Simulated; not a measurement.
# Simulated STM of Pd(110) with every third atom of each close-packed row removed

Wanted: filled- and empty-state images of Pd(110) with every third atom of each close-packed row removed.

Calculated with an electronic-structure code; plane-wave DFT, PBE, built-in PAW, in the first sound run; inputs show where later runs differ.

## (1) The starting structure

The cell holds 14 atoms: 14 Pd. Its edges and angles: a = 3.890 Å, b = 8.252 Å, c = 22.501 Å, α = 90.0°, β = 90.0°, γ = 90.0°. Vacuum lies along c.

## (2) Relaxation

The structure is relaxed first, because levels and dipoles at a surface follow the positions of the outer atoms.

input.yaml reads:

```yaml
crystal:
  lattice:
    - [3.89, 0.0, 0.0]
    - [0.0, 8.2519361364, 0.0]
    - [0.0, 0.0, 22.5012907576]
  atoms:
    - { symbol: Pd, position: [0.0, 0.0, 0.377756107] }
    - { symbol: Pd, position: [0.0, 0.33333333, 0.377756107] }
    - { symbol: Pd, position: [0.0, 0.66666667, 0.377756107] }
    - { symbol: Pd, position: [0.5, 0.16666667, 0.4388780535] }
    - { symbol: Pd, position: [0.5, 0.5, 0.4388780535] }
    - { symbol: Pd, position: [0.5, 0.83333333, 0.4388780535] }
    - { symbol: Pd, position: [0.0, 0.0, 0.5] }
    - { symbol: Pd, position: [0.0, 0.33333333, 0.5] }
    - { symbol: Pd, position: [0.0, 0.66666667, 0.5] }
    - { symbol: Pd, position: [0.5, 0.16666667, 0.5611219465] }
    - { symbol: Pd, position: [0.5, 0.5, 0.5611219465] }
    - { symbol: Pd, position: [0.5, 0.83333333, 0.5611219465] }
    - { symbol: Pd, position: [0.0, 0.0, 0.622243893] }
    - { symbol: Pd, position: [0.0, 0.33333333, 0.622243893] }
kpoints:
  mp_grid: { grid: [7, 4, 1] }
hamiltonian:
  xc: pbe
scf:
  occupations: { method: fermi_dirac, width: 0.1 }
  convergence: { dr2_threshold: 1.0e-08 }
efield:
  axis: 3
  dipole_correction: true
  ramp_position: 0.97
  ramp_width: 0.06
relax:
  f_tol: 0.015
  max_steps: 90
  constraints: [{ sites: [0, 1, 2, 3, 4, 5] }]
output:
  write_potential: true
  write_density: true
  volumetric_format: npy
```

Launch:

```bash
dft run input.yaml --threads 4 --pin off --max-ram 6144MiB --backend cpu --events-out ev --progress --plain --runs-dir out
```

Numbers of over 12 decimals in the logs are rounded to 6 here.

The log of the run:

```text
Engine: dft, aarch64-unknown-linux-gnu
Pseudopotentials: kind: paw
Pseudopotential: Pd, paw, valence charge 18, recommended cutoff 420 eV (normal), Pd.paw
Functional definition: PBE
  parameter kappa = 0.804
  parameter beta = 0.066725
  exchange = pbe_x(kappa = kappa, mu = beta*pi^2/3)
  correlation = pbe_c(beta = beta)
Crystal: 14 atoms, lattice volume = 722.292 Å³
Basis set: ecut = 420 eV, 14173 PW (Γ), exchange–correlation on 54×120×320 points (8 copies of the dense FFT grid, shifted against one another)
Bands: 152, of which v1, the nominal top of the filled ones, is band 126 counted from 1 (125 counted from 0)
Symmetry: 4 space group operations
Space group: Pmm2 (ITA 25), of the structure as read, at distance tolerance 9.0e-5 Å
k-points: 12 of 28
Non-local potential: Pd, projectors of the file, l = 0: 2, l = 1: 2, l = 2: 2, l = 3: 1
PAW form: soft (Blöchl's): semilocal exchange-correlation on the pseudo side does not see the compensation charge
PAW one-centre angular grid: Pd, 590 points (default); XC on 64 Gauss nodes
Initial density: superposition of atomic densities (neutral atoms: chi_scale 0, normalization atom), corrected by the library's trained network
Initial wavefunctions: pseudopotential atomic-orbital guess
Functional: x = pbe(κ = 0.804, μ = 0.219515), c = pbe(β = 0.066725)
SCF iter   1: F=—  HF=-97613.544850 eV  |F-HF|=—  |Δ(HF+E_count)|=         —  Δρ=6.14e-3  dr2=1.10e0  ethr=1.77e-3  p=0.004 e·Å  D=8.96e-4 V/Å  ΔV_dip=-0.02 eV  dr2_dipole=7.33e-2  V_vac-E_F(+/−)=4.54/4.56 eV  ⟨swp⟩=7.2  Hψ=7662  notcnv=0  defer=64
efield: sawtooth ramp at fractional position 0.9700 (set: `efield.ramp_position`, or a place that a band, a saddle search or an elastic batch's reference lends), width 0.0600; the density the first Hamiltonian is built on has a dipole p = 0.004 e·Å; the dipole correction subtracts the counter field D = 8.96e-4 V/Å, which shifts the + side's vacuum level by -0.02 eV against the − side's; the planar-averaged density in the ramp window peaks in size at 2.2e-6 e/Å³
preconditioner: auto → LDOS  [metal: Δε(μ)=0.004 eV  Ē_g=6.278 eV  σ=0.100 eV  W_gap=0.01  n_scr=160 (ndim 8)  ℏωp=16.3 eV  f_vac=0.641  D(μ)=29.15/eV (n_scr^D=242)  β→1.0]
SCF iter   2: F=—  HF=-97613.529029 eV  |F-HF|=—  |Δ(HF+E_count)|=   1.58e-2  Δρ=4.59e-3  dr2=1.96e-1  ethr=4.38e-4  p=0.025 e·Å  D=6.14e-3 V/Å  ΔV_dip=-0.14 eV  dr2_dipole=7.14e-4  V_vac-E_F(+/−)=4.67/4.81 eV  ⟨swp⟩=2.8  Hψ=2576  notcnv=0  defer=123
SCF iter   3: F=—  HF=-97613.510250 eV  |F-HF|=—  |Δ(HF+E_count)|=   1.88e-2  Δρ=1.80e-3  dr2=1.10e-1  ethr=7.79e-5  p=0.019 e·Å  D=4.82e-3 V/Å  ΔV_dip=-0.11 eV  dr2_dipole=1.41e-3  V_vac-E_F(+/−)=4.64/4.74 eV  ⟨swp⟩=2.0  Hψ=2724  notcnv=0  defer=123
SCF iter   4: F=—  HF=-97613.504687 eV  |F-HF|=—  |Δ(HF+E_count)|=   5.56e-3  Δρ=9.96e-4  dr2=1.26e-2  ethr=4.37e-5  p=0.022 e·Å  D=5.52e-3 V/Å  ΔV_dip=-0.12 eV  dr2_dipole=7.03e-5  V_vac-E_F(+/−)=4.66/4.79 eV  ⟨swp⟩=2.2  Hψ=2237  notcnv=0  defer=123
SCF iter   5: F=—  HF=-97613.505359 eV  |F-HF|=—  |Δ(HF+E_count)|=   6.72e-4  Δρ=3.52e-4  dr2=2.36e-3  ethr=4.98e-6  p=0.023 e·Å  D=5.64e-3 V/Å  ΔV_dip=-0.13 eV  dr2_dipole=2.11e-4  V_vac-E_F(+/−)=4.66/4.79 eV  ⟨swp⟩=2.0  Hψ=2372  notcnv=0  defer=123
SCF iter   6: F=—  HF=-97613.505552 eV  |F-HF|=—  |Δ(HF+E_count)|=   1.93e-4  Δρ=1.38e-4  dr2=2.50e-4  ethr=9.36e-7  p=0.022 e·Å  D=5.44e-3 V/Å  ΔV_dip=-0.12 eV  dr2_dipole=6.68e-6  V_vac-E_F(+/−)=4.66/4.78 eV  ⟨swp⟩=1.9  Hψ=2071  notcnv=0  defer=123
SCF iter   7: F=—  HF=-97613.505572 eV  |F-HF|=—  |Δ(HF+E_count)|=   1.99e-5  Δρ=6.79e-5  dr2=7.02e-5  ethr=9.91e-8  p=0.022 e·Å  D=5.48e-3 V/Å  ΔV_dip=-0.12 eV  dr2_dipole=2.14e-6  V_vac-E_F(+/−)=4.66/4.79 eV  ⟨swp⟩=1.9  Hψ=2227  notcnv=0  defer=123
SCF iter   8: F=—  HF=-97613.505689 eV  |F-HF|=—  |Δ(HF+E_count)|=   1.17e-4  Δρ=3.20e-5  dr2=1.48e-5  ethr=2.79e-8  p=0.022 e·Å  D=5.45e-3 V/Å  ΔV_dip=-0.12 eV  dr2_dipole=3.80e-8  V_vac-E_F(+/−)=4.66/4.78 eV  ⟨swp⟩=1.3  Hψ=1789  notcnv=0  defer=123
SCF iter   9: F=—  HF=-97613.504958 eV  |F-HF|=—  |Δ(HF+E_count)|=   7.31e-4  Δρ=1.29e-5  dr2=2.77e-6  ethr=5.87e-9  p=0.022 e·Å  D=5.44e-3 V/Å  ΔV_dip=-0.12 eV  dr2_dipole=2.51e-7  V_vac-E_F(+/−)=4.66/4.78 eV  ⟨swp⟩=1.8  Hψ=2049  notcnv=0  defer=121
SCF iter  10: F=—  HF=-97613.504958 eV  |F-HF|=—  |Δ(HF+E_count)|=   7.96e-7  Δρ=4.54e-6  dr2=2.80e-7  ethr=1.10e-9  p=0.022 e·Å  D=5.45e-3 V/Å  ΔV_dip=-0.12 eV  dr2_dipole=9.47e-9  V_vac-E_F(+/−)=4.66/4.78 eV  ⟨swp⟩=1.9  Hψ=1920  notcnv=0  defer=121
SCF iter  11: F=—  HF=-97613.504959 eV  |F-HF|=—  |Δ(HF+E_count)|=   5.59e-7  Δρ=1.40e-6  dr2=3.26e-8  ethr=1.11e-10  p=0.022 e·Å  D=5.45e-3 V/Å  ΔV_dip=-0.12 eV  dr2_dipole=8.72e-10  V_vac-E_F(+/−)=4.66/4.78 eV  ⟨swp⟩=2.0  Hψ=2504  notcnv=0  defer=121
SCF iter  12: F=-97613.504959 eV  HF=-97613.504959 eV  |F-HF|=1.49e-8  |Δ(HF+E_count)|=   2.37e-8  Δρ=7.56e-7  dr2=8.94e-9  ethr=3.97e-12  p=0.022 e·Å  D=5.45e-3 V/Å  ΔV_dip=-0.12 eV  dr2_dipole=8.63e-11  V_vac-E_F(+/−)=4.66/4.78 eV  ⟨swp⟩=8.9  Hψ=11239  notcnv=0
SCF 1 converged in 12 iterations: F = -97613.504959 eV  dr2 = 8.94e-9
  greatest PAW one-centre occupation: 0.999 electrons in one spin orbital (limit 2), on the Pd atom at site 13 (counted from 0), in its partial waves of l = 0
relax step   1: F+E_penalty+E_count = -97613.50495903 eV  Δ(F+E_penalty+E_count) = +0.000e0 eV  max|allowed force component| = 6.334e-1 eV/Å  Δτ_max = 0.0000 Å  (12 SCF iters, accepted)
Initial density: handed on by an earlier stage of this run
Initial wavefunctions: those handed on with the density
iter 1 solved again at ethr=5.69e-4 eV; its pass at ethr=3.10e-3 eV (dr2=1.43e0 eV) is discarded
SCF iter   1: F=—  HF=-97613.748781 eV  |F-HF|=—  |Δ(HF+E_count)|=         —  Δρ=8.74e-3  dr2=1.40e0  ethr=5.69e-4  p=0.022 e·Å  D=5.45e-3 V/Å  ΔV_dip=-0.12 eV  dr2_dipole=2.82e-1  V_vac-E_F(+/−)=4.66/4.78 eV  ⟨swp⟩=1.3  Hψ=6116  notcnv=0  defer=124
efield: sawtooth ramp at fractional position 0.9700 (set: `efield.ramp_position`, or a place that a band, a saddle search or an elastic batch's reference lends), width 0.0600; the density the first Hamiltonian is built on has a dipole p = 0.022 e·Å; the dipole correction subtracts the counter field D = 5.45e-3 V/Å, which shifts the + side's vacuum level by -0.12 eV against the − side's; the planar-averaged density in the ramp window peaks in size at 3.4e-6 e/Å³
preconditioner: auto → LDOS  [metal: Δε(μ)=0.002 eV  Ē_g=6.320 eV  σ=0.100 eV  W_gap=0.00  n_scr=160 (ndim 8)  ℏωp=16.3 eV  f_vac=0.640  D(μ)=29.00/eV (n_scr^D=242)  β→1.0]
[...]
SCF iter   1: F=—  HF=-97613.650413 eV  |F-HF|=—  |Δ(HF+E_count)|=         —  Δρ=1.53e-3  dr2=1.48e-2  ethr=1.88e-4  p=0.018 e·Å  D=4.63e-3 V/Å  ΔV_dip=-0.10 eV  dr2_dipole=5.89e-4  V_vac-E_F(+/−)=4.70/4.81 eV  ⟨swp⟩=3.2  Hψ=3367  notcnv=0  defer=130
efield: sawtooth ramp at fractional position 0.9700 (set: `efield.ramp_position`, or a place that a band, a saddle search or an elastic batch's reference lends), width 0.0600; the density the first Hamiltonian is built on has a dipole p = 0.018 e·Å; the dipole correction subtracts the counter field D = 4.63e-3 V/Å, which shifts the + side's vacuum level by -0.10 eV against the − side's; the planar-averaged density in the ramp window peaks in size at 2.8e-6 e/Å³
preconditioner: auto → LDOS  [metal: Δε(μ)=0.004 eV  Ē_g=6.341 eV  σ=0.100 eV  W_gap=0.01  n_scr=160 (ndim 8)  ℏωp=16.3 eV  f_vac=0.640  D(μ)=29.03/eV (n_scr^D=242)  β→1.0]
SCF iter   2: F=—  HF=-97613.650165 eV  |F-HF|=—  |Δ(HF+E_count)|=   2.48e-4  Δρ=9.99e-4  dr2=1.49e-2  ethr=5.86e-6  p=0.015 e·Å  D=3.71e-3 V/Å  ΔV_dip=-0.08 eV  dr2_dipole=1.40e-3  V_vac-E_F(+/−)=4.72/4.80 eV  ⟨swp⟩=2.9  Hψ=3693  notcnv=0  defer=130
SCF iter   3: F=—  HF=-97613.647242 eV  |F-HF|=—  |Δ(HF+E_count)|=   2.92e-3  Δρ=3.62e-4  dr2=2.01e-3  ethr=5.86e-6  p=0.018 e·Å  D=4.61e-3 V/Å  ΔV_dip=-0.10 eV  dr2_dipole=6.46e-5  V_vac-E_F(+/−)=4.70/4.80 eV  ⟨swp⟩=2.0  Hψ=2812  notcnv=0  defer=130
SCF iter   4: F=—  HF=-97613.646860 eV  |F-HF|=—  |Δ(HF+E_count)|=   3.82e-4  Δρ=1.15e-4  dr2=2.12e-4  ethr=7.96e-7  p=0.018 e·Å  D=4.53e-3 V/Å  ΔV_dip=-0.10 eV  dr2_dipole=2.93e-5  V_vac-E_F(+/−)=4.70/4.80 eV  ⟨swp⟩=2.2  Hψ=2899  notcnv=0  defer=130
SCF iter   5: F=—  HF=-97613.646849 eV  |F-HF|=—  |Δ(HF+E_count)|=   1.03e-5  Δρ=5.43e-5  dr2=8.17e-5  ethr=8.40e-8  p=0.018 e·Å  D=4.42e-3 V/Å  ΔV_dip=-0.10 eV  dr2_dipole=3.26e-6  V_vac-E_F(+/−)=4.70/4.80 eV  ⟨swp⟩=2.0  Hψ=2429  notcnv=0  defer=130
SCF iter   6: F=—  HF=-97613.646894 eV  |F-HF|=—  |Δ(HF+E_count)|=   4.50e-5  Δρ=2.33e-5  dr2=1.03e-5  ethr=3.24e-8  p=0.018 e·Å  D=4.43e-3 V/Å  ΔV_dip=-0.10 eV  dr2_dipole=3.57e-7  V_vac-E_F(+/−)=4.70/4.80 eV  ⟨swp⟩=1.1  Hψ=1695  notcnv=0  defer=130
SCF iter   7: F=—  HF=-97613.646177 eV  |F-HF|=—  |Δ(HF+E_count)|=   7.18e-4  Δρ=7.73e-6  dr2=1.06e-6  ethr=4.10e-9  p=0.018 e·Å  D=4.40e-3 V/Å  ΔV_dip=-0.10 eV  dr2_dipole=1.34e-7  V_vac-E_F(+/−)=4.70/4.80 eV  ⟨swp⟩=2.2  Hψ=2405  notcnv=0  defer=130
SCF iter   8: F=—  HF=-97613.646177 eV  |F-HF|=—  |Δ(HF+E_count)|=   5.30e-7  Δρ=3.57e-6  dr2=3.19e-7  ethr=4.21e-10  p=0.018 e·Å  D=4.40e-3 V/Å  ΔV_dip=-0.10 eV  dr2_dipole=4.94e-8  V_vac-E_F(+/−)=4.70/4.80 eV  ⟨swp⟩=1.4  Hψ=1900  notcnv=0  defer=130
SCF iter   9: F=—  HF=-97613.646177 eV  |F-HF|=—  |Δ(HF+E_count)|=   1.77e-7  Δρ=1.47e-6  dr2=3.98e-8  ethr=1.27e-10  p=0.018 e·Å  D=4.41e-3 V/Å  ΔV_dip=-0.10 eV  dr2_dipole=1.49e-9  V_vac-E_F(+/−)=4.70/4.80 eV  ⟨swp⟩=1.7  Hψ=1955  notcnv=0  defer=130
SCF iter  10: F=-97613.646178 eV  HF=-97613.646178 eV  |F-HF|=2.16e-8  |Δ(HF+E_count)|=   3.05e-8  Δρ=6.59e-7  dr2=5.21e-9  ethr=3.97e-12  p=0.018 e·Å  D=4.41e-3 V/Å  ΔV_dip=-0.10 eV  dr2_dipole=2.00e-12  V_vac-E_F(+/−)=4.70/4.80 eV  ⟨swp⟩=8.5  Hψ=11116  notcnv=0
SCF 3 converged in 10 iterations: F = -97613.646178 eV  dr2 = 5.21e-9
relax step   3: F+E_penalty+E_count = -97613.64617755 eV  Δ(F+E_penalty+E_count) = -5.212e-3 eV  max|allowed force component| = 1.236e-2 eV/Å  Δτ_max = 0.0227 Å  (10 SCF iters, accepted)
NSCF: frozen V_eff on 12 k-points
the band table was solved once a step of the walk had ended and its energy, with any forces and stress, was formed, with the checks that follow a solve (9158 applications of the Hamiltonian). They found nothing against the state; the energy, forces and stress were not computed again (output.eigenvalues in the input reference)
WARN: The output density's exchange-correlation potential varies sharply where the density is thin. Do not read a vacuum level from v_tot or v_xc, or from such a field of the output density. On a cell that repeats whose density bears no net charge and no dipole along the vacuum's axis use v_es (v_loc + v_h of the components); under efield.dipole_correction with no amplitude use v_es + v_field, which holds any externa [...]
SCF converged after 10 iterations
Free energy (F): -97613.646178 eV
Harris-Foulkes:  -97613.646178 eV  (|F-HF|=2.16e-8)
Internal energy: -97612.717100 eV  (E = F + TS)
E sigma→0 (E₀):  -97613.181639 eV
Entropy (-TS):   -0.929078 eV (-66.363 meV/atom)
Fermi energy:    2.247042 eV
Dipole field:    D = 0.004408 V/Å  (p = 0.017596 e·Å, saw-weighted, corrected)
Work function:   Φ+ = 4.7029 eV   Φ− = 4.8021 eV
Levels:          The Fermi level and band energies are counted from a zero that moves with the ramp; work functions are not
--- Per-component energies (eV) ---
  E_band       = -6243.294387
  E_kinetic    = 7186.184899
  E_local      = -362851.604829  (includes V_loc(G=0)·N_el)
  E_nonlocal   = 3049.348142
  E_hartree    = 176969.684640
  E_xc         = -2348.985597
  E_vxc        = -2944.963330  (∫ρ·V_xc dr)
  E_paw        = -52509.507462  (= ΣΔE_a)
  E_vpaw       = -4621.813055  (= ΣTr[D̂ρ^β])
  E_aug_tail   = 0.003007  (compensation charges beyond the density's cutoff)
  E_efield     = 0.000039  (sawtooth field / dipole correction)
  E_vefield    = 0.185724  (∫n·V_field dr)
  E_ewald      = 132892.160062
  E_smearing   = -0.929078  (= −TS)
  E_closure    = 0.000000  (closes the sum)
  Σ components = -97613.646178   (vs F -97613.646178, Δ=0.00e0)
--- Forces (eV/Å), atoms counted from 1 ---
  atom   1  Pd     0.00000000    -0.01104107     0.22164775
  atom   2  Pd     0.00000000     0.01104107     0.22164775
  atom   3  Pd     0.00000000     0.00000000     0.28206551
  atom   4  Pd     0.00000000    -0.00000000    -0.34525912
  atom   5  Pd     0.00000000     0.17522979    -0.18560421
  atom   6  Pd     0.00000000    -0.17522979    -0.18560421
  atom   7  Pd     0.00000000     0.00365105    -0.00761945
  atom   8  Pd     0.00000000    -0.00365105    -0.00761945
  atom   9  Pd     0.00000000     0.00000000     0.01236249
  atom  10  Pd     0.00000000    -0.00000000    -0.01007104
  atom  11  Pd     0.00000000    -0.00416214    -0.00026471
  atom  12  Pd     0.00000000     0.00416214    -0.00026471
  atom  13  Pd     0.00000000    -0.01127147     0.00229998
  atom  14  Pd     0.00000000     0.01127147     0.00229998
  max |Σ_I F_I| component: 1.66e-5 eV/Å
--- Band table (eV; the first three rows and the last of 12) ---
  k-point 0: bands = [... 122 lower, 2.0673, 2.0751, 2.1467, 2.2235, 2.3168, 2.3741, 2.3981, 2.4586, ... 22 higher]
  k-point 1: bands = [... 122 lower, 2.0658, 2.1187, 2.1261, 2.2536, 2.3233, 2.3391, 2.5410, 2.5520, ... 22 higher]
  k-point 2: bands = [... 122 lower, 2.0774, 2.0967, 2.1521, 2.2670, 2.2922, 2.2948, 2.5676, 2.5715, ... 22 higher]
  k-point 11: bands = [... 122 lower, 2.1455, 2.2405, 2.2432, 2.2504, 2.3460, 2.3563, 3.1509, 3.3513, ... 22 higher]
--- Relaxed structure (3 steps of the walk, 3 accepted, 0 SCFs on fresh bases) ---
  F+E_penalty+E_count = -97613.64617755 eV   max|allowed force component| = 1.236e-2 eV/Å
  atoms:
    - { symbol: Pd, position: [0.0, 1.666666669754489e-9, 0.377756] }
    - { symbol: Pd, position: [0.0, 0.333333, 0.377756] }
    - { symbol: Pd, position: [0.0, 0.666667, 0.377756] }
    - { symbol: Pd, position: [0.5, 0.166667, 0.4388780535] }
    - { symbol: Pd, position: [0.5, 0.500000, 0.4388780535] }
    - { symbol: Pd, position: [0.5, 0.833333, 0.4388780535] }
    - { symbol: Pd, position: [0, -0.000873047, 0.500528] }
    - { symbol: Pd, position: [0, 0.334206, 0.500528] }
    - { symbol: Pd, position: [0.0, 0.666667, 0.505118] }
    - { symbol: Pd, position: [0.5, 0.166667, 0.565188] }
    - { symbol: Pd, position: [0.5, 0.504304, 0.566566] }
    - { symbol: Pd, position: [0.5, 0.829029, 0.566566] }
    - { symbol: Pd, position: [0.0, -0.00292704, 0.620811] }
    - { symbol: Pd, position: [0, 0.336260, 0.620811] }
```

Run time: 2.4 min. Hardware: 4 threads of Arm Neoverse V1, shared host; peak memory 2.5 GiB; 9.3 min of CPU time.

Step by step:

| step | energy less that of the first step (eV) | largest force component (eV/Å) |
| --- | --- | --- |
| 1 | 0.0000 | 0.6334 |
| 2 | -0.1360 | 0.1554 |
| 3 | -0.1412 | 0.0124 |

The run keeps the 4 symmetry operations that it works with, so distortions that break them were not tested.

The atoms that moved most (Å):

| atom | dx | dy | dz | length |
| --- | --- | --- | --- | --- |
| Pd11 | 0.000 | 0.036 | 0.123 | 0.128 |
| Pd12 | 0.000 | -0.036 | 0.123 | 0.128 |
| Pd9 | 0.000 | 0.000 | 0.115 | 0.115 |
| Pd10 | 0.000 | 0.000 | 0.091 | 0.091 |
| Pd14 | 0.000 | 0.024 | -0.032 | 0.040 |
| Pd13 | 0.000 | -0.024 | -0.032 | 0.040 |
| Pd8 | 0.000 | 0.007 | 0.012 | 0.014 |
| Pd7 | 0.000 | -0.007 | 0.012 | 0.014 |

This step gave:

| Item | Value |
| --- | --- |
| energy at zero smearing | -97613.1816 eV |
| work function, upper face | 4.703 eV |
| work function, lower face | 4.802 eV |
| dipole along the normal | 0.01760 e·Å |
| step between the vacuum levels | -0.09919 eV |

The relaxation took 3 steps and lowered the energy by 0.14 eV; the largest force on the free atoms ends at 0.012 eV/Å.

The work function of the upper face is 4.70 eV.

[end of part 1 of 3]

[Logs are printed without paths, hosts, clocks, repeated set-up lines and the standing remarks that a program may print on its own settings, such as how far it seeks lower states.]

[Hosts, paths, dates, database ids (printed as entryN), source tags and the programs' standing remarks are cut or masked in the printed files.]
